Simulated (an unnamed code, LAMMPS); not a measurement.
# How settings change the result for Ca2+ TFSI- in gamma-butyrolactone and dimethyl carbonate at 330 K (146 atoms), part 3 of 3

One fixed geometry of Ca2+ TFSI- in gamma-butyrolactone and dimethyl carbonate at 330 K (146 atoms) is solved on a ladder of settings. A setting counts as converged where the r.m.s. difference of forces stays under 1 % of the r.m.s. force.

unnamed code; Kohn-Sham DFT, PBE+D4, PAW (set soft_2), plane waves.

The cell: 4 N, 8 S, 34 O, 32 C, 24 F, 42 H and 2 Ca. The network of contacts between molecules at the start is that of the classical potential that made the cell. The density was typed from a rule of thumb and may lie off the real one at this temperature. Only the Γ point is sampled, in a cell whose shortest periodic width is 12 Å.

So far. Step 7 (Functional RPBE+D4): Forces differ from the reference by 102 meV/Å r.m.s., 9.4 % of their size; the pressure by +0.85 GPa and the gap by +0.043 eV. Step 8 (Cutoff 200 eV): Forces differ from the reference by 715 meV/Å r.m.s., 66 % of their size, far over a tolerance of 1 %; the energy by +3831 meV/atom, the pressure by +1.1 GPa and the gap by +0.069 eV. The setting is coarser than the default on purpose.

### 9. Functional LDA (no dispersion)

LDA has no gradient correction and tends to overbind. Besides, the dispersion term is dropped.

This step: Kohn-Sham DFT, LDA, PAW (set soft_2), plane waves (unnamed code).

input.yaml

```yaml
crystal:
  lattice:
    - [12.46183, 0.0, 0.0]
    - [0.0, 12.46183, 0.0]
    - [0.0, 0.0, 12.46183]
  atoms:
    [... the 146 atom lines of step 3 ...]
kpoints:
  mp_grid: { grid: [1, 1, 1] }
hamiltonian:
  xc: lda
scf:
  occupations: { method: fermi_dirac, width: 0.025 }
output:
  forces: true
  stress: true
  populations: intrinsic
  dos:
    method: { smearing: { sigma: 0.15 } }
    de: 0.1
    projected: { site_lists: { C: [C], Ca: [Ca], F: [F], H: [H], "N": ["N"] } }
  eigenvalues: true
```

The run is started by

```console
$ dft run input.yaml --threads 8 --pin off --max-ram 15872MiB --backend cpu --events-out ev --progress --plain --runs-dir out
```

Numbers of over 12 decimals in the logs are rounded to 6 here.

The program printed:

```text
[...]
Crystal: 146 atoms, lattice volume = 1935.287 Å³
Basis set: ecut = 420 eV, 37705 PW (Γ)
Bands: 461, of which v1, the nominal top of the filled ones, is band 315 counted from 1 (314 counted from 0)
Symmetry: 1 space group operations
[...]
k-points: 1
[...]
SCF iter   1: F=—  HF=-58318.331439 eV  |F-HF|=—  |Δ(HF+E_count)|=         —  Δρ=1.11e-2  dr2=1.96e0  ethr=1.77e-3  ⟨swp⟩=7.0  Hψ=2305  notcnv=0  defer=78
[...]
SCF iter  10: F=—  HF=-58317.642695 eV  |F-HF|=—  |Δ(HF+E_count)|=   2.21e-6  Δρ=6.17e-6  dr2=7.60e-7  ethr=4.09e-10  ⟨swp⟩=2.0  Hψ=612  notcnv=0  defer=138
SCF iter  11: F=-58317.642695 eV  HF=-58317.642695 eV  |F-HF|=1.14e-7  |Δ(HF+E_count)|=   3.13e-7  Δρ=1.86e-6  dr2=8.44e-8  ethr=1.59e-11  ⟨swp⟩=14.0  Hψ=3126  notcnv=0
SCF 1 converged in 11 iterations: F = -58317.642695 eV  dr2 = 8.44e-8
[...]
SCF converged after 11 iterations
Free energy (F): -58317.642695 eV
[...]
Internal energy: -58317.642695 eV  (E = F + TS)
E sigma→0 (E₀):  -58317.642695 eV
Fermi energy:    1.641519 eV
[...]
Σ components = -58317.642695   (vs F -58317.642695, Δ=0.00e0)
--- Forces (eV/Å), atoms counted from 1 ---
  atom   1  N      0.67157322    -0.02454605    -0.06606158
  atom   2  S     -3.97119353    -0.16217075    -1.62337353
  atom   3  O      0.56998635     0.82806799     0.10949613
  atom   4  O      1.12366818    -0.30951866     1.38831461
[...]
atom 146  Ca     0.23311894    -0.34210739     0.03860815
  max |Σ_I F_I| component: 1.72e-4 eV/Å
--- Stress (GPa, compression-positive) ---
       -3.011961      -0.423906      -0.646804
       -0.423906      -0.550165       0.519441
       -0.646804       0.519441      -3.088292
  P = ⅓ Tr σ = -2.2168 GPa (-22.168 kbar)
--- Band table (eV) ---
[...]
--- intrinsic populations: 146 sites ---
  site symbol       q [e]
     0      N      6.0325
     1      S      3.8888
     2      O      6.8957
[...]
145     Ca      8.2951
  spilling = 0.000000 (of n_electrons = 630.000000)
```

It took 14 s on 8 threads of Intel Xeon Platinum 8375C at 2.90GHz (Ice Lake), shared host; peak memory 2.8 GiB; 99 s of CPU time.

Keys that differ from the reference: hamiltonian.dispersion removed and hamiltonian.xc = "lda".

Forces differ from the reference by 345 meV/Å r.m.s., 32 % of their size; the pressure by -3.5 GPa and the gap by -0.084 eV.

### 10. Another try, on a changed input

The input is spoilt on purpose; the run shows how that looks.

This step: Kohn-Sham DFT, PBE+D4, PAW (set soft_2), localised support functions (medium) (unnamed code).

input.yaml, the sections that differ from step 9:

```yaml
hamiltonian:
  xc: pbe
  dispersion: d4
scf:
  occupations: { method: fermi_dirac, width: 0.025 }
  eigensolver: { kind: { support_functions: { accuracy: medium, spacing: 0.45 } } }
  max_iter: 50
output:
  forces: true
# crystal, kpoints: as in step 9
```

The program printed:

```text
Warning: scf.eigensolver.kind.support_functions: disabling space-group detection — the functions' gradient is summed over unrotated k-points, so no spatial operation reduces the k-mesh or symmetrises the density; time reversal is kept, so that k and −k are solved as one point where they differ and the mesh holds both, and exact exchange and, on two spinor components, a DFT+U term hold to it where the run has them: [...]
Warning: basis.ecutwfc = 631 eV, auto-derived: no grid that the accuracy of the support functions lays serves the files at the lower one that their records recommend; a deck with other species or settings can derive another value
settings of this run that can trade accuracy for cost: scf.eigensolver.kind.support_functions [...]
[...]
Crystal: 146 atoms, lattice volume = 1935.287 Å³
Basis set: ecut = 631 eV, 69791 PW (Γ), exchange–correlation on 216×216×216 points (8 copies of the dense FFT grid, shifted against one another)
Bands: 378, of which v1, the nominal top of the filled ones, is band 315 counted from 1 (314 counted from 0)
Symmetry: 1 space group operations
k-points: 1
[...]
SCF iter   1: F=—  HF=-59740.456213 eV  |F-HF|=—  |Δ(HF+E_count)|=         —  Δρ=3.09e-1  dr2=5.96e3  ethr=1.00e-1
[...]
SCF iter  17: F=-59501.582073 eV  HF=-59501.582074 eV  |F-HF|=8.13e-7  |Δ(HF+E_count)|=   2.22e-7  Δρ=5.39e-6  dr2=2.22e-6  ethr=1.20e-9
SCF 1 converged in 17 iterations: F = -59501.628776 eV  dr2 = 2.22e-6
[...]
SCF converged after 17 iterations
[...]
Free energy (F): -59501.628776 eV
[...]
Internal energy: -59501.628776 eV  (E = F + TS)
E sigma→0 (E₀):  -59501.628776 eV
Fermi energy:    2.053570 eV
[...]
--- Forces (eV/Å), atoms counted from 1 ---
  atom   1  N      2.48780736    -0.49301878     3.49070646
  atom   2  S     -4.22560038    -0.64469243    -0.92687675
  atom   3  O      1.62347802     4.69286293     4.35479289
  atom   4  O     -5.22286766    -4.40059704     4.85343768
  atom   5  C      0.23452966     3.26112216     1.54875319
  atom   6  F      7.09240184     4.11708542     9.99751838
  atom   7  F     -6.98233578    -0.93413656     3.84638608
  atom   8  F     -7.95381926    -4.04567566     3.56816351
  atom   9  S      2.08401566    -1.73738729     5.04129691
  atom  10  O      2.83371918    -6.25976692    -2.55547557
  atom  11  O      2.22688310    -3.35857950     3.48282628
  atom  12  C      0.91090817     0.93280561    -2.35685250
  atom  13  F      2.32987865     5.51901385    -2.09144934
  atom  14  F      0.48622059    10.75274930    10.11069253
[...]
atom 145  Ca    -0.78993788    -0.85371324    -0.57659298
  atom 146  Ca     0.41297744    -0.26577130    -0.28813252
  max |Σ_I F_I| component: 6.48e1 eV/Å
--- Band table (eV) ---
[...]
guard bands above this table: 54 of the run's 378 bands (output.publish_guard_bands: true publishes all)
[...]
```

Wall time 34 s (8 threads); peak memory 3 GiB.

The program notes that the band table was not solved further than the SCF left it, the forces don't sum to zero within tolerance, the grid leaves an egg-box force and it switched symmetry off.

The SCF closed, but on a changed input, so its numbers are not taken as the system's.

The fault in the input: a grid far too coarse (support_functions.accuracy = "medium" and support_functions.spacing = 0.45). The fix is to leave the spacing at the level's default.

How far it lies from the reference, the plane-wave single point:

| Quantity | Value |
| --- | --- |
| r.m.s. difference of force components | 3197 meV/Å |
| longest difference of force vectors | 15050 meV/Å |
| force difference over r.m.s. force | 293.8 % |
| energy difference | 1704 meV/atom |
| gap difference | -0.1007 eV |

### 11. Other settings

Changed here: accuracy = "medium", scf.occupations.method = "tetrahedron" and scf.occupations.width removed.

This step: Kohn-Sham DFT, PBE+D4, PAW (set soft_2), plane waves (unnamed code).

input.yaml, the sections that differ from step 10:

```yaml
scf:
  occupations: { method: tetrahedron }
output:
  forces: true
  stress: true
  populations: true
  dos:
    method: { smearing: { sigma: 0.15 } }
    de: 0.1
    projected: { site_lists: { C: [C], Ca: [Ca], F: [F], H: [H], "N": ["N"] } }
  eigenvalues: true
accuracy: medium
# crystal, kpoints, hamiltonian: as in step 10
```

The program printed:

```text
Warning: scf.occupations.method: one k-point leaves the tetrahedra no width, so the bands are filled by fermi_dirac at 0.0002 eV. In a gap the Fermi level, from which typed energy windows count, stands in the middle, and a product that sums over its own mesh keeps the tetrahedra and counts from the valence top. [...]
[...]
Crystal: 146 atoms, lattice volume = 1935.287 Å³
Basis set: ecut = 420 eV, 37705 PW (Γ), exchange–correlation on 180×180×180 points (8 copies of the dense FFT grid, shifted against one another)
Bands: 461, of which v1, the nominal top of the filled ones, is band 315 counted from 1 (314 counted from 0)
Symmetry: 1 space group operations
[...]
k-points: 1
[...]
SCF iter   1: F=—  HF=-59750.700260 eV  |F-HF|=—  |Δ(HF+E_count)|=         —  Δρ=5.98e-3  dr2=8.66e-1  ethr=1.77e-3  ⟨swp⟩=6.0  Hψ=2123  notcnv=0  defer=134
[...]
SCF iter  10: F=—  HF=-59750.403727 eV  |F-HF|=—  |Δ(HF+E_count)|=   3.04e-8  Δρ=4.02e-6  dr2=3.13e-7  ethr=1.82e-10  ⟨swp⟩=3.0  Hψ=621  notcnv=0  defer=138
SCF iter  11: F=-59750.403727 eV  HF=-59750.403727 eV  |F-HF|=1.99e-8  |Δ(HF+E_count)|=   6.04e-8  Δρ=1.22e-6  dr2=3.41e-8  ethr=1.59e-11  ⟨swp⟩=16.0  Hψ=2998  notcnv=0
SCF 1 converged in 11 iterations: F = -59750.403727 eV  dr2 = 3.41e-8
[...]
SCF converged after 11 iterations
Free energy (F): -59750.403727 eV
[...]
Internal energy: -59750.403727 eV  (E = F + TS)
E sigma→0 (E₀):  -59750.403727 eV
Fermi energy:    1.937216 eV
[...]
Σ components = -59750.403727   (vs F -59750.403727, Δ=0.00e0)
--- Forces (eV/Å), atoms counted from 1 ---
  atom   1  N      0.62084146     0.58871732    -0.47782726
  atom   2  S     -3.98047250     0.03533871    -1.63097988
  atom   3  O      0.21040445     0.55081143    -0.48787981
  atom   4  O      1.14745863    -0.63745975     2.09281080
[...]
atom 146  Ca     0.15222873    -0.37239515    -0.05610438
  max |Σ_I F_I| component: 7.35e-5 eV/Å
--- Stress (GPa, compression-positive) ---
        0.394317      -0.304901      -0.774585
       -0.304900       2.997644       0.653629
       -0.774584       0.653630       0.309107
  P = ⅓ Tr σ = 1.2337 GPa (12.337 kbar)
--- Band table (eV) ---
[...]
--- Löwdin populations: 146 sites ---
  site symbol       q [e]
     0      N      5.8318
     1      S      3.8125
     2      O      6.7317
[...]
145     Ca      8.2732
  spilling = 0.014814 (of n_electrons = 630.000000)
```

Run time: 15 s. Hardware: 8 threads; peak memory 3 GiB; 1.8 min of CPU time.

Notices of the run: tetrahedra set aside.

The program set the tetrahedra aside and kept another filling, so they aren't tested. Forces differ from the reference by 0.001 meV/Å r.m.s., 1.0e-4 % of their size. The change had no effect here: energy, forces and cycles are those of the reference.

### 12. The ladder side by side

Each row is set against the plane-wave reference (Kohn-Sham DFT, PBE+D4, PAW (set soft_2), plane waves; r.m.s. force component 1.09 eV/Å). Energies are set beside the reference only for runs with its functional, potentials and electron count. The program adds a Pulay correction for the finite basis to its stress, so pressure follows the cutoff otherwise than in a code without one. Times are for 8 threads of Intel Xeon Platinum 8375C at 2.90GHz (Ice Lake), shared host. The reference's time includes grids, which some other runs skip.

```csv
run,"Δ force, r.m.s. (meV/Å)",share of r.m.s. force (%),Δ energy (meV/atom),Δ pressure (GPa),Δ gap (eV),cycles,time,host memory (GiB)
reference,-,-,-,-,-,11,16 s,2.9
cutoff 300 eV,117,10.7,259,0.724,0.0054,11,11 s,1.9
functional PBE0+D4,453,41.6,-,-3.79,2.66,20,3.9 min,6.6
r2SCAN+rVV10 (500 eV),245,22.5,-,-2.47,0.512,11,2.1 min,7.7
functional RPBE+D4,102,9.37,-,0.850,0.0425,11,15 s,3.0
cutoff 200 eV,715,65.7,3831,1.12,0.0685,12,8.1 s,1.3
functional LDA (no dispersion),345,31.7,-,-3.45,-0.0835,11,14 s,2.8
"accuracy = "medium", scf.occupations.method = "tetrahedron" and scf.occupations.width removed",0.001,1.0e-4,0,0,0,11,15 s,3.0
```

### 13. The reference in detail

The comparisons rest on this run, so its electronic structure is set out here.

Length of the force by element:

```csv
element,coordination,atoms,mean length of the force (eV/Å),spread,least,most
C,all,32,2.06,0.950,0.261,4.68
Ca,all,2,0.764,0.358,0.406,1.12
F,all,24,1.25,0.430,0.423,2.28
H,all,42,1.12,0.684,0.150,3.61
N,all,4,0.988,0.102,0.834,1.12
O,all,34,1.44,0.722,0.263,2.72
S,all,8,4.24,0.589,3.38,5.39
```

Löwdin charges by element (they lack the spilled electrons, 0.064 e an atom on average):

```csv
element,coordination,atoms,mean charge (e),spread,least,most
C,all,32,0.187,0.451,-0.345,0.726
Ca,all,2,1.72,0.0025,1.72,1.73
F,all,24,-0.214,0.0176,-0.263,-0.173
H,all,42,0.211,0.0166,0.183,0.241
N,all,4,-0.828,0.0185,-0.856,-0.809
O,all,34,-0.528,0.224,-0.785,-0.222
S,all,8,2.18,0.0163,2.15,2.21
```

Density of states as counts of states in windows of 1 eV (from the Fermi level), total and the larger projections:

```csv
from (eV),to (eV),total,C p,F p,H s
-10,-9,25.9,6.6,1.3,1.7
-9,-8,35.4,7.6,3.6,2.0
-8,-7,62.1,8.5,28.8,3.6
-7,-6,70.1,11.2,34.6,4.0
-6,-5,54.4,9.3,20.7,3.4
-5,-4,57.7,11.3,3.3,5.5
-4,-3,46.1,4.0,1.5,3.1
-3,-2,15.7,1.1,0.1,0.7
-2,-1,1.8,0.3,0.0,0.1
-1,1,0.0,0.0,0.0,0.0
1,2,2.0,0.9,0.0,0.1
2,3,16.7,4.6,0.7,0.6
3,4,36.9,7.1,1.7,2.2
4,5,47.1,7.8,2.1,3.6
```

Between -26 and -10 eV lie 209 more states.

The stored curve holds about 578 of the 630 electrons; the rest, give or take the few that broadening carries across the Fermi level, lie in deeper levels below its range.

Not all projections were asked for or kept, so they needn't add up to the total.

The levels nearest the highest filled one (over half full), pooled over k-points and spins:

```csv
level less the highest filled one (eV),occupation
-0.838,2
-0.820,2
-0.772,2
-0.771,2
-0.714,2
0,2
3.66,0
4.11,0
4.21,0
4.41,0
4.44,0
4.49,0
```

Electrostatic potential energy in the ac plane at fractional y = 0.051, with atoms of N and S and O and C and F and H within 0.2 Å of it. With pseudopotentials it is smooth inside the atoms' cores, unlike the true potential.

Ten even steps from '0' (-42 eV) to '9' (7 eV), each cell a mean:
```
99999972025789999999997303668999999
99999987300154359999997425899999999
99999997201020028999998888999999999
44799997411365469999999999999999997
00499995237899999999999999997336883
34899998679999999999999999994001322
58999999999999999999999999998434000
78999999999999999887888999999987423
89999999999999987535789999999999888
99999999999999887425889999999999999
99999999999999998876689999999999999
99999999999999999851158999999999999
99999998866789999864468999999999999
99999987300268999998899999998899999
99999986200156899999999999982289999
99999987532300289999999999984258999
99999999888621389999855799860005369
99999999999988899999400288873136579
99999999999999999999622588988889999
99999999999999999999999999999999999
99999999999999999999999999999999999
99999999999999999999999999999999999
99999997679999999999999999999999999
99999961017999999999999878647999999
```
Columns run along a (12.5 Å; values clipped at the 3rd and 97th percentile), rows up along c (12.5 Å). Atoms in or near the plane, at fractional coordinates: N at (0.23, 0.00), S at (0.29, 0.89), O at (0.40, 0.89), C at (0.95, 0.72), F at (0.85, 0.77), O at (0.37, 0.33), O at (0.62, 0.25), C at (0.83, 0.30), H at (0.82, 0.39), H at (0.92, 0.29).

Valence density in the ac plane at fractional y = 0.051, with atoms of N and S and O and C and F and H within 0.2 Å of it. It is the smooth field of the valence electrons, not physical close to the nuclei.

Ten steps, logarithmic in the rise over the least value, from '0' (0.00 × 1e0 e/Å³) to '9' (9.86 × 1e0 e/Å³), each cell a mean:
```
00000246765323321000124555542000000
00000124555556763100124554321000000
22100013543568874100123443100000001
77520124665456653100011211001222125
99631136765322211000000000014785346
76420124553100000000000000026997556
43100001221000000122222100014776565
31000000000000012344433210001223455
11000000000001234565432100000001222
10000000000001234555321000000000111
10000000001100122345432100000001121
10000000122210001245653200000001221
00000112334321000235553200000000111
00000134554432100112321100012210000
00000124554555421000110000135532000
00000123445678741000111100245653210
00000111123578741002466521245665531
00012221101244320013688742245555431
00012332100011000012577642223322110
00001221000000000001233211000000000
00000000000000000000000000000000000
00000011111000000000100000000000000
00000134542100000001111111211000000
00000257764210000000122334442100000
```
Columns run along a (12.5 Å), rows up along c (12.5 Å). Atoms in or near the plane, at fractional coordinates: N at (0.23, 0.00), S at (0.29, 0.89), O at (0.40, 0.89), C at (0.95, 0.72), F at (0.85, 0.77), O at (0.37, 0.33), O at (0.62, 0.25), C at (0.83, 0.30), H at (0.82, 0.39), H at (0.92, 0.29).

Mean Löwdin charges: C +0.19, Ca +1.72, F -0.21, H +0.21, N -0.83, O -0.53 e (they miss 1.5 % of the electrons, so they add up to more than the cell's charge).

### 14. Distances and neighbours

These statistics describe the geometry on which the runs were made.

Density 1.56 g/cm³, 13.26 Å³ an atom.

g(r), total and by pair (bins of 0.2 Å):

```csv
r (Å),total,H-H,H-O,H-C,H-F,H-S,H-N
1.00,1.52,0.00,0.00,12.10,0.00,0.00,0.00
1.20,1.36,0.00,0.00,8.10,0.00,0.00,0.00
1.40,2.39,0.00,0.00,0.00,0.00,0.00,0.00
1.60,0.61,2.21,0.00,0.00,0.00,0.00,0.00
1.80,0.74,6.80,0.00,0.00,0.00,0.00,0.00
2.00,0.54,0.22,3.00,0.81,0.00,0.00,0.00
2.20,1.13,0.34,0.93,2.85,0.00,0.00,0.00
2.40,0.84,1.05,0.73,0.48,0.67,0.00,0.00
2.60,1.39,1.70,1.34,0.85,0.90,0.00,0.00
2.80,0.81,0.90,1.04,0.72,1.17,0.00,0.00
3.00,0.84,0.69,1.31,0.69,0.51,0.24,0.00
3.20,0.70,0.94,0.95,1.12,0.38,0.00,0.00
3.40,0.88,0.75,0.83,1.20,0.79,0.78,0.00
3.60,0.66,0.68,0.78,0.71,0.35,0.52,0.34
3.80,0.97,0.79,1.27,0.83,0.84,0.16,0.33
4.00,0.95,1.26,1.16,1.15,1.19,0.86,0.84
4.20,0.96,1.18,1.03,0.94,1.08,1.30,0.53
4.40,1.07,1.04,1.15,0.74,1.38,0.82,0.23
4.60,0.98,0.79,0.92,1.25,0.65,0.54,0.44
4.80,1.10,1.40,1.05,1.29,1.35,0.89,1.39
5.00,1.02,1.01,0.88,0.99,0.89,1.01,1.99
5.20,1.08,0.94,1.09,1.08,0.77,1.60,1.52
5.40,1.04,1.17,0.74,1.11,1.08,0.79,1.87
5.60,1.10,1.46,0.84,1.16,1.07,1.31,0.87
5.80,1.06,1.25,0.87,1.06,1.06,1.55,1.50
6.00,1.00,1.04,0.91,0.84,1.22,0.58,0.38
```

A closer look about S9, which bears the longest force: 9 atoms, nearest first, numbered in the order of the input, with positions taken from that point.

```csv
atom,x,y,z,distance (Å),Löwdin charge (e),Fx,Fy,Fz (eV/Å)
S9,0.00,0.00,0.00,0.00,2.18,2.14,0.09,4.95
O11,-0.06,-1.41,-0.33,1.45,-0.79,0.19,-1.13,-0.74
O10,0.50,0.28,1.39,1.50,-0.73,-0.49,-0.24,-2.67
N1,-1.28,0.80,-0.36,1.55,-0.83,0.62,0.59,-0.48
C12,1.11,0.81,-1.11,1.76,0.67,2.93,0.09,-2.67
S2,-2.43,-0.05,0.23,2.45,2.19,-3.98,0.04,-1.63
F13,0.94,2.14,-1.08,2.58,-0.17,0.30,-0.80,0.04
F14,2.44,0.47,-0.79,2.61,-0.24,-1.80,0.59,-0.20
F15,0.95,0.35,-2.41,2.62,-0.22,-0.32,0.75,1.36
```

### 15. Outcome

```yaml
free_energy_per_atom: -409.2493 eV/atom
pressure: 1.234 GPa
r_m_s_force_component: 1.088 eV/Å
spacing_of_highest_filled_and_lowest_empty_level: 3.66 eV
wall_time_of_the_9_dft_runs: 7.9 min
```

In words: No finished run tests a higher cutoff or a denser k-mesh on its own, so convergence there is open. Of the numerical variants, cutoff 300 eV (11 %) and cutoff 200 eV (66 %) lie over 1 %. Accuracy = "medium", scf.occupations.method = "tetrahedron" and scf.occupations.width removed had no effect here: forces stay within 0.002 meV/Å and the energy within 0.002 meV/atom. Among the changes of functional, dispersion, potentials or spin set against this reference, functional PBE0+D4 moves the forces most, by 453 meV/Å r.m.s. (42 %). The gap changes by +2.66 eV with PBE0 (besides, the parameters of the dispersion term change with the functional).

Between filled and empty levels lie 3.66 eV (at Γ alone); a semilocal functional tends to put such gaps too low. In a disordered cell it changes from sample to sample and from frame to frame.

Caveats: The force components of 1.1 eV/Å r.m.s. hold both thermal displacement and the mismatch between the potential that made the cell and DFT, above all in bond lengths inside molecules. The pressure of a single frame lacks the kinetic term.

[Logs are printed without paths, hosts, clocks, repeated set-up lines and the standing remarks that a program may print on its own settings, such as how far it seeks lower states.]

[Hosts, paths, dates, database ids (printed as entryN), source tags and the programs' standing remarks are cut or masked in the printed files.]
